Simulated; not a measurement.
**F-GeGe-F chair monolayer in a perpendicular field**

What dipole does a perpendicular field induce in the F-GeGe-F chair monolayer? A positive field points along +c.

Calculated with an electronic-structure code; plane-wave DFT, PBE-D3(BJ), built-in PAW.

### 1. The structure

The cell holds 4 atoms: 2 F and 2 Ge. Cell: a = 3.960 Å, b = 3.960 Å, c = 39.640 Å, α = 90.0°, β = 90.0°, γ = 120.0°. Vacuum lies along c.

### 2. Relaxing the slab

The starting cell is a guess, so the in-plane lattice and the atoms are relaxed first, with the slab cut off from its images along the normal.

Input file input.yaml:

```yaml
crystal:
  lattice:
    - [3.96, 0.0, 0.0]
    - [-1.98, 3.429460599, 0.0]
    - [0.0, 0.0, 39.6399999988]
  atoms:
    - { symbol: F, position: [0.6666666667, 0.3333333333, 0.4452573159] }
    - { symbol: Ge, position: [0.6666666667, 0.3333333333, 0.4899091826] }
    - { symbol: Ge, position: [0.3333333333, 0.6666666667, 0.5100908174] }
    - { symbol: F, position: [0.3333333333, 0.6666666667, 0.5547426841] }
  periodic: [true, true, false]
kpoints:
  mp_grid: { grid: [12, 12, 1] }
hamiltonian:
  xc: pbe
  dispersion: d3bj
scf:
  occupations: { method: fermi_dirac, width: 0.05 }
  convergence: { dr2_threshold: 1.0e-09 }
relax:
  f_tol: 0.004
  max_steps: 90
  cell: {}
output:
  write_potential: true
  write_density: true
  volumetric_format: npy
```

Started as:

```
$ dft run input.yaml --threads 2 --pin off --max-ram 3072MiB --backend cpu --events-out ev --progress --plain --runs-dir out
```

Numbers of over 12 decimals in the logs are rounded to 6 here.

Log:

```text
Warning: relax.cell: scf.convergence.dr2_threshold = 1e-9 eV is looser than the 1.94518848032e-10 eV advised for a relaxation that steers and ends on the stress (1e-10 eV for each atom of the cell: 4, times the square of relax.cell.stress_2d_tol = 0.05 N/m over 14.3 Å (the atoms' height at the walk's start and 5 Å past either face), 3.487e-2 GPa, over a crystal's default 0.05). What an SCF threshold leaves in a stress goes as its square root, and in the free energy as the threshold itself, and one threshold admits the most on a small cell: [figures from the program's tests cut] Set scf.convergence.dr2_threshold to 1.94518848032e-10 eV or tighter. [rest of the remark cut]
Engine: dft, x86_64-unknown-linux-gnu
Pseudopotentials: kind: paw
Pseudopotential: F, paw, valence charge 7, recommended cutoff 420 eV (normal), F.paw
Pseudopotential: Ge, paw, valence charge 14, recommended cutoff 420 eV (normal), Ge.paw
Functional definition: PBE
  parameter kappa = 0.804
  parameter beta = 0.066725
  exchange = pbe_x(kappa = kappa, mu = beta*pi^2/3)
  correlation = pbe_c(beta = beta)
Crystal: 4 atoms, lattice volume = 538.338 Å³
Basis set: ecut = 420 eV, 10645 PW (Γ), exchange–correlation on 54×54×540 points (8 copies of the dense FFT grid, shifted against one another)
Bands: 26, of which v1, the nominal top of the filled ones, is band 21 counted from 1 (20 counted from 0)
Symmetry: 12 space group operations
Space group: P-3m1 (ITA 164), of the structure as read, at distance tolerance 8.1e-5 Å
k-points: 19 of 144
Non-local potential: F, projectors of the file, l = 0: 2, l = 1: 2, l = 2: 1
Non-local potential: Ge, projectors of the file, l = 0: 2, l = 1: 2, l = 2: 3, l = 3: 1
PAW form: soft (Blöchl's): semilocal exchange-correlation on the pseudo side does not see the compensation charge
PAW one-centre angular grid: F, 110 points (default); XC on 64 Gauss nodes
PAW one-centre angular grid: Ge, 590 points (default); XC on 64 Gauss nodes
Initial density: superposition of atomic densities (neutral atoms: chi_scale 0, normalization atom), corrected by the library's trained network
Initial wavefunctions: pseudopotential atomic-orbital guess
Functional: x = pbe(κ = 0.804, μ = 0.219515), c = pbe(β = 0.066725)
SCF iter   1: F=—  HF=-10206.680804 eV  |F-HF|=—  |Δ(HF+E_count)|=         —  Δρ=2.01e-3  dr2=1.68e-2  ethr=1.77e-3  ⟨swp⟩=10.5  Hψ=2899  notcnv=0
preconditioner: auto → Resta (q_TF=auto, 1.783 Å⁻¹)  ε∞=1.2  [insulator: Δε(μ)=0.832 eV  Ē_g=20.911 eV  σ=0.050 eV  W_gap=1.00  n_scr=22 (ndim 8)  ℏωp=10.4 eV  f_vac=0.841  D(μ)=0.00/eV (n_scr^D=0)  ε∞_Penn≈1.2  vacuum switching on, ρ_ref=3.2e-2 e/Å³]
SCF iter   2: F=—  HF=-10206.681494 eV  |F-HF|=—  |Δ(HF+E_count)|=   6.90e-4  Δρ=1.15e-3  dr2=5.14e-3  ethr=4.00e-5  ⟨swp⟩=3.5  Hψ=1267  notcnv=0  defer=10
SCF iter   3: F=—  HF=-10206.681195 eV  |F-HF|=—  |Δ(HF+E_count)|=   2.99e-4  Δρ=5.96e-4  dr2=1.36e-3  ethr=1.22e-5  ⟨swp⟩=2.9  Hψ=854  notcnv=0  defer=10
SCF iter   4: F=—  HF=-10206.681432 eV  |F-HF|=—  |Δ(HF+E_count)|=   2.37e-4  Δρ=1.92e-4  dr2=1.46e-4  ethr=3.23e-6  ⟨swp⟩=2.8  Hψ=810  notcnv=0  defer=10
SCF iter   5: F=—  HF=-10206.681635 eV  |F-HF|=—  |Δ(HF+E_count)|=   2.04e-4  Δρ=5.12e-5  dr2=1.00e-5  ethr=3.47e-7  ⟨swp⟩=3.2  Hψ=1000  notcnv=0  defer=10
SCF iter   6: F=—  HF=-10206.681638 eV  |F-HF|=—  |Δ(HF+E_count)|=   2.91e-6  Δρ=9.93e-6  dr2=3.80e-7  ethr=2.39e-8  ⟨swp⟩=2.7  Hψ=829  notcnv=0  defer=10
SCF iter   7: F=—  HF=-10206.681660 eV  |F-HF|=—  |Δ(HF+E_count)|=   2.20e-5  Δρ=1.73e-6  dr2=8.76e-9  ethr=9.05e-10  ⟨swp⟩=3.4  Hψ=998  notcnv=0  defer=10
SCF iter   8: F=-10206.681660 eV  HF=-10206.681660 eV  |F-HF|=2.20e-9  |Δ(HF+E_count)|=   3.64e-8  Δρ=2.22e-7  dr2=1.32e-10  ethr=2.38e-12  ⟨swp⟩=11.2  Hψ=3760  notcnv=0
SCF 1 converged in 8 iterations: F = -10206.681660 eV  dr2 = 1.32e-10
  greatest PAW one-centre occupation: 0.999 electrons in one spin orbital (limit 2), on the Ge atom at site 2 (counted from 0), in its partial waves of l = 2
relax step   1: F+E_penalty+E_count = -10206.68166038 eV  Δ(F+E_penalty+E_count) = +0.000e0 eV  max|allowed force component| = 3.125e-1 eV/Å  Δτ_max = 0.0000 Å  P = +3.352 N/m  Ω = 538.338 Å³  fix = [c, alpha, beta]  reactions: c +0.000 N/m  (8 SCF iters, accepted)
Crystal: 4 atoms, lattice volume = 579.023 Å³
Basis set: ecut = 420 eV, 11257 PW (Γ), exchange–correlation on 54×54×540 points (8 copies of the dense FFT grid, shifted against one another)
Initial density: handed on by an earlier stage of this run
Initial wavefunctions: those handed on with the density
iter 1 solved again at ethr=4.59e-4 eV; its pass at ethr=3.10e-3 eV (dr2=1.93e-1 eV) is discarded
SCF iter   1: F=—  HF=-10206.882894 eV  |F-HF|=—  |Δ(HF+E_count)|=         —  Δρ=1.07e-2  dr2=1.96e-1  ethr=4.59e-4  ⟨swp⟩=2.1  Hψ=3142  notcnv=0
preconditioner: auto → Resta (q_TF=auto, 1.762 Å⁻¹)  ε∞=1.2  [insulator: Δε(μ)=0.328 eV  Ē_g=20.904 eV  σ=0.050 eV  W_gap=0.92  n_scr=22 (ndim 8)  ℏωp=10.0 eV  f_vac=0.852  D(μ)=0.03/eV (n_scr^D=0)  ε∞_Penn≈1.2  vacuum switching on, ρ_ref=3.2e-2 e/Å³]
SCF iter   2: F=—  HF=-10206.848012 eV  |F-HF|=—  |Δ(HF+E_count)|=   3.49e-2  Δρ=5.16e-3  dr2=5.50e-2  ethr=4.59e-4  ⟨swp⟩=3.3  Hψ=885  notcnv=0
SCF iter   3: F=—  HF=-10206.845127 eV  |F-HF|=—  |Δ(HF+E_count)|=   2.88e-3  Δρ=2.83e-3  dr2=1.81e-2  ethr=1.31e-4  ⟨swp⟩=2.8  Hψ=1021  notcnv=0  defer=16
SCF iter   4: F=—  HF=-10206.842493 eV  |F-HF|=—  |Δ(HF+E_count)|=   2.63e-3  Δρ=5.44e-4  dr2=4.20e-4  ethr=4.31e-5  ⟨swp⟩=2.7  Hψ=806  notcnv=0  defer=16
SCF iter   5: F=—  HF=-10206.842618 eV  |F-HF|=—  |Δ(HF+E_count)|=   1.25e-4  Δρ=6.65e-5  dr2=9.64e-6  ethr=1.00e-6  ⟨swp⟩=3.1  Hψ=899  notcnv=0  defer=16
SCF iter   6: F=—  HF=-10206.842562 eV  |F-HF|=—  |Δ(HF+E_count)|=   5.55e-5  Δρ=2.14e-5  dr2=1.34e-6  ethr=2.30e-8  ⟨swp⟩=2.9  Hψ=936  notcnv=0  defer=16
SCF iter   7: F=—  HF=-10206.842580 eV  |F-HF|=—  |Δ(HF+E_count)|=   1.74e-5  Δρ=7.42e-6  dr2=1.58e-7  ethr=3.18e-9  ⟨swp⟩=3.0  Hψ=970  notcnv=0  defer=16
SCF iter   8: F=—  HF=-10206.842580 eV  |F-HF|=—  |Δ(HF+E_count)|=   3.94e-8  Δρ=2.21e-6  dr2=1.40e-8  ethr=3.77e-10  ⟨swp⟩=3.2  Hψ=1071  notcnv=0  defer=16
SCF iter   9: F=-10206.842580 eV  HF=-10206.842580 eV  |F-HF|=3.46e-11  |Δ(HF+E_count)|=   4.95e-9  Δρ=2.08e-7  dr2=1.17e-10  ethr=2.38e-12  ⟨swp⟩=10.0  Hψ=4217  notcnv=0
SCF 2 converged in 9 iterations: F = -10206.842580 eV  dr2 = 1.17e-10
[...]
relax step   5: F+E_penalty+E_count = -10206.87019700 eV  Δ(F+E_penalty+E_count) = -3.422e-4 eV  max|allowed force component| = 4.206e-3 eV/Å  Δτ_max = 0.0016 Å  P = -0.007 N/m  Ω = 600.313 Å³  energy of the carried Pulay correction = -1.967e-2 eV  fix = [c, alpha, beta]  reactions: c -0.000 N/m  (7 SCF iters, accepted)
relax step   6: F+E_penalty+E_count = -10206.87023974 eV  Δ(F+E_penalty+E_count) = -4.274e-5 eV  max|allowed force component| = 1.879e-4 eV/Å  Δτ_max = 0.0002 Å  P = -0.001 N/m  Ω = 600.176 Å³  energy of the carried Pulay correction = -1.963e-2 eV  fix = [c, alpha, beta]  reactions: c -0.000 N/m  (4 SCF iters, accepted)
relax step   7: F+E_penalty+E_count = -10206.91570316 eV  Δ(F+E_penalty+E_count) = -4.546e-2 eV  max|allowed force component| = 1.076e-3 eV/Å  Δτ_max = 0.0000 Å  P = +0.626 N/m  Ω = 600.176 Å³  fix = [c, alpha, beta]  reactions: c +0.000 N/m  stress off target by 6.26e-1 N/m on what of the cell is left free  SCF on the basis re-selected at this cell (its energy is not comparable with the rows above)  (8 SCF iters)
relax step   8: F+E_penalty+E_count = -10206.91954707 eV  Δ(F+E_penalty+E_count) = -3.844e-3 eV  max|allowed force component| = 6.319e-3 eV/Å  Δτ_max = 0.0075 Å  P = +0.204 N/m  Ω = 612.333 Å³  energy of the carried Pulay correction = -4.011e-3 eV  fix = [c, alpha, beta]  reactions: c +0.000 N/m  (7 SCF iters, accepted)
relax step   9: F+E_penalty+E_count = -10206.91818175 eV  Δ(F+E_penalty+E_count) = +1.365e-3 eV  max|allowed force component| = 1.697e-2 eV/Å  Δτ_max = 0.0073 Å  P = +0.032 N/m  Ω = 618.422 Å³  energy of the carried Pulay correction = -6.307e-3 eV  fix = [c, alpha, beta]  reactions: c +0.000 N/m  (7 SCF iters, accepted)
relax step  10: F+E_penalty+E_count = -10206.91814168 eV  Δ(F+E_penalty+E_count) = +4.007e-5 eV  max|allowed force component| = 6.751e-3 eV/Å  Δτ_max = 0.0039 Å  P = -0.005 N/m  Ω = 618.810 Å³  energy of the carried Pulay correction = -6.460e-3 eV  fix = [c, alpha, beta]  reactions: c -0.000 N/m  (6 SCF iters, accepted)
relax step  11: F+E_penalty+E_count = -10206.91817743 eV  Δ(F+E_penalty+E_count) = -3.575e-5 eV  max|allowed force component| = 1.133e-4 eV/Å  Δτ_max = 0.0005 Å  P = +0.000 N/m  Ω = 618.727 Å³  energy of the carried Pulay correction = -6.427e-3 eV  fix = [c, alpha, beta]  reactions: c +0.000 N/m  (5 SCF iters, accepted)
iter 1 solved again at ethr=1.35e-7 eV; its pass at ethr=3.10e-3 eV (dr2=5.68e-5 eV) is discarded
SCF iter   1: F=—  HF=-10206.900504 eV  |F-HF|=—  |Δ(HF+E_count)|=         —  Δρ=3.50e-4  dr2=2.58e-5  ethr=1.35e-7  ⟨swp⟩=5.4  Hψ=4729  notcnv=0
preconditioner: auto → LDOS  [insulator: Δε(μ)=0.940 eV  Ē_g=20.598 eV  σ=0.050 eV  W_gap=0.69  n_scr=50 (ndim 8)  ℏωp=9.7 eV  f_vac=0.852  D(μ)=0.22/eV (n_scr^D=2)  ε∞_Penn≈1.2  β→1.0]
SCF iter   2: F=—  HF=-10206.925229 eV  |F-HF|=—  |Δ(HF+E_count)|=   2.47e-2  Δρ=4.73e-5  dr2=7.90e-6  ethr=6.14e-8  ⟨swp⟩=3.6  Hψ=1211  notcnv=0  defer=1
SCF iter   3: F=—  HF=-10206.925147 eV  |F-HF|=—  |Δ(HF+E_count)|=   8.18e-5  Δρ=3.55e-5  dr2=5.65e-6  ethr=1.88e-8  ⟨swp⟩=2.9  Hψ=811  notcnv=0  defer=1
SCF iter   4: F=—  HF=-10206.925223 eV  |F-HF|=—  |Δ(HF+E_count)|=   7.60e-5  Δρ=5.59e-6  dr2=1.66e-7  ethr=1.35e-8  ⟨swp⟩=2.3  Hψ=663  notcnv=0  defer=1
SCF iter   5: F=—  HF=-10206.925083 eV  |F-HF|=—  |Δ(HF+E_count)|=   1.40e-4  Δρ=1.08e-6  dr2=7.10e-9  ethr=3.94e-10  ⟨swp⟩=2.8  Hψ=864  notcnv=0  defer=1
SCF iter   6: F=-10206.925084 eV  HF=-10206.925084 eV  |F-HF|=2.44e-8  |Δ(HF+E_count)|=   8.27e-7  Δρ=1.76e-7  dr2=1.33e-10  ethr=2.38e-12  ⟨swp⟩=16.8  Hψ=4137  notcnv=0
SCF 12 converged in 6 iterations: F = -10206.925084 eV  dr2 = 1.33e-10
  greatest PAW one-centre occupation: 0.998 electrons in one spin orbital (limit 2), on the Ge atom at site 2 (counted from 0), in its partial waves of l = 2
relax step  12: F+E_penalty+E_count = -10206.92508404 eV  Δ(F+E_penalty+E_count) = -6.907e-3 eV  max|allowed force component| = 1.381e-4 eV/Å  Δτ_max = 0.0000 Å  P = +0.037 N/m  Ω = 618.727 Å³  fix = [c, alpha, beta]  reactions: c +0.000 N/m  stress off target by 3.70e-2 N/m on what of the cell is left free  SCF on the basis re-selected at this cell (its energy is not comparable with the rows above)  (6 SCF iters)
basis re-selected at this cell: Δ(F+E_penalty+E_count) = -6.907e-3 eV, ΔP = +0.037 N/m vs the last step (what re-selecting the basis moved, of the pressure what is left beyond the Pulay correction that the steps carried, after the strain that the cell walked since its last selection, with what the two solves' SCF thresholds leave and, on support functions, any second-order correction that the steps lacked; it is no m [...]
WARN: The output density's exchange-correlation potential varies sharply where the density is thin. Do not read a vacuum level from v_tot or v_xc, or from such a field of the output density. On a cell that repeats whose density bears no net charge and no dipole along the vacuum's axis use v_es (v_loc + v_h of the components); under efield.dipole_correction with no amplitude use v_es + v_field, which holds any externa [...]
SCF converged after 6 iterations
Free energy (F): -10206.925084 eV
Harris-Foulkes:  -10206.925084 eV  (|F-HF|=2.44e-8)
Internal energy: -10206.923191 eV  (E = F + TS)
E sigma→0 (E₀):  -10206.924138 eV
Entropy (-TS):   -0.001893 eV (-0.473 meV/atom)
Fermi energy:    -7.030685 eV
--- Per-component energies (eV) ---
  E_band       = -961.415357
  E_kinetic    = 631.639387
  E_local      = -93258.831225  (includes V_loc(G=0)·N_el)
  E_nonlocal   = 984.141565
  E_hartree    = 45884.524689
  E_xc         = -308.296624
  E_vxc        = -330.408822  (∫ρ·V_xc dr)
  E_paw        = -4440.354088  (= ΣΔE_a)
  E_vpaw       = -757.009751  (= ΣTr[D̂ρ^β])
  E_aug_tail   = 0.004726  (compensation charges beyond the density's cutoff)
  E_ewald      = 40300.570870
  E_disp       = -0.322492  (pairwise vdW)
  E_smearing   = -0.001893  (= −TS)
  E_closure    = -0.000000  (closes the sum)
  Σ components = -10206.925084   (vs F -10206.925084, Δ=0.00e0)
--- Forces (eV/Å), atoms counted from 1 ---
  atom   1  F     -0.00000000     0.00000000     0.00005085
  atom   2  Ge    -0.00000000     0.00000000    -0.00013810
  atom   3  Ge     0.00000000    -0.00000000     0.00013810
  atom   4  F      0.00000000    -0.00000000    -0.00005085
  max |Σ_I F_I| component: 1.85e-17 eV/Å
--- 2D stress c σ (N/m, compression-positive) ---
        0.037049       0.000000      -0.000000
        0.000000       0.037049      -0.000000
       -0.000000      -0.000000       0.000000
  P = ½ c Tr σ = 0.0370 N/m
--- Band table (eV; the first three rows and the last of 19) ---
  k-point 0: bands = [... 17 lower, -10.9022, -10.9022, -7.1468, -7.0704, -7.0704, -5.0800, -3.0832, -3.0832, ... 1 higher]
  k-point 1: bands = [... 17 lower, -10.9021, -10.8952, -8.1369, -7.1810, -6.1284, -4.9653, -3.1146, -2.8281, ... 1 higher]
  k-point 2: bands = [... 17 lower, -10.9034, -10.8783, -9.0289, -7.4360, -5.4891, -4.7059, -2.8594, -2.1481, ... 1 higher]
  k-point 18: bands = [... 17 lower, -11.0111, -10.5649, -10.5649, -9.1006, -2.5570, -2.5570, -1.5484, -1.5484, ... 1 higher]
  the weakly bound empty levels are not read free of the cell's end (no_gap_told)
--- Relaxed structure (10 steps of the walk, 10 accepted, 2 SCFs on fresh bases) ---
  F+E_penalty+E_count = -10206.92508404 eV   max|allowed force component| = 1.381e-4 eV/Å   (the final SCF, on the basis selected at the relaxed cell)
  cell:  # Å, volume = 618.7271 Å³
    - [4.245388, 0.0, 0]
    - [-2.122694, 3.676614, 0]
    - [0, 0, 39.6399999988]
  atoms:
    - { symbol: F, position: [0.666667, 0.333333, 0.447862] }
    - { symbol: Ge, position: [0.666667, 0.333333, 0.492520] }
    - { symbol: Ge, position: [0.333333, 0.666667, 0.507480] }
    - { symbol: F, position: [0.333333, 0.666667, 0.552138] }
```

The job ended after 3.7 min (2 threads of Intel Xeon at 2.50GHz (Skylake/Cascade Lake), shared host; peak memory 0.87 GiB; 7 min of CPU time).

Relaxation path:

```
step  energy less that of the first step (eV)  largest force component (eV/Å)  volume (Å³)
   1                                   0.0000                          0.3125       538.34
   2                                  -0.1609                          0.2206       579.02
   3                                  -0.1777                          0.2172       609.94
   4                                  -0.1882                          0.0509       601.05
   5                                  -0.1885                          0.0042       600.31
   6                                  -0.1886                          0.0002       600.18
  7*                                  -0.2340                          0.0011       600.18
   8                                  -0.2379                          0.0063       612.33
   9                                  -0.2365                          0.0170       618.42
  10                                  -0.2365                          0.0068       618.81
  11                                  -0.2365                          0.0001       618.73
 12*                                  -0.2434                          0.0001       618.73
```

Relaxation steps marked * repeat the geometry before them on a plane-wave basis chosen anew for their cell, so energy and pressure can jump there.

Forces are held to the 12 operations that the run works with; a distortion that breaks them can't arise in this run.

```
cell as run  before  after  change
      a (Å)   3.960  4.245  +7.2 %
      b (Å)   3.960  4.245  +7.2 %
```

The atoms that moved most (Å, along periodic axes as changes of fractional coordinates times the final cell, across vacuum about the mean position):

```
atom     dx     dy      dz  length
 Ge3  0.000  0.000  -0.103   0.103
 Ge2  0.000  0.000   0.103   0.103
  F1  0.000  0.000   0.103   0.103
  F4  0.000  0.000  -0.103   0.103
```

The relaxed structure:

```xyz
4
Lattice="4.2454 0.0000 0.0000 -2.1227 3.6766 0.0000 0.0000 0.0000 39.6400" Properties=species:S:1:pos:R:3
F     2.1227    1.2255   17.7532
Ge    2.1227    1.2255   19.5235
Ge    0.0000    2.4511   20.1165
F     0.0000    2.4511   21.8868
```

Numbers from this step:

```yaml
energy_at_zero_smearing: -10206.9241 eV
```

The lattice constant a goes from 3.960 to 4.245 Å.

(Part 1 of 2 ends here.)

[Logs are printed without paths, hosts, clocks, repeated set-up lines and the standing remarks that a program may print on its own settings, such as how far it seeks lower states.]

[Hosts, paths, dates, database ids (printed as entryN), source tags and the programs' standing remarks are cut or masked in the printed files.]

[Maps of the electrostatic potential energy from the program leave out the sawtooth potential of an applied field or a dipole correction, so their vacuum need not be flat; planar profiles and work functions include it.]
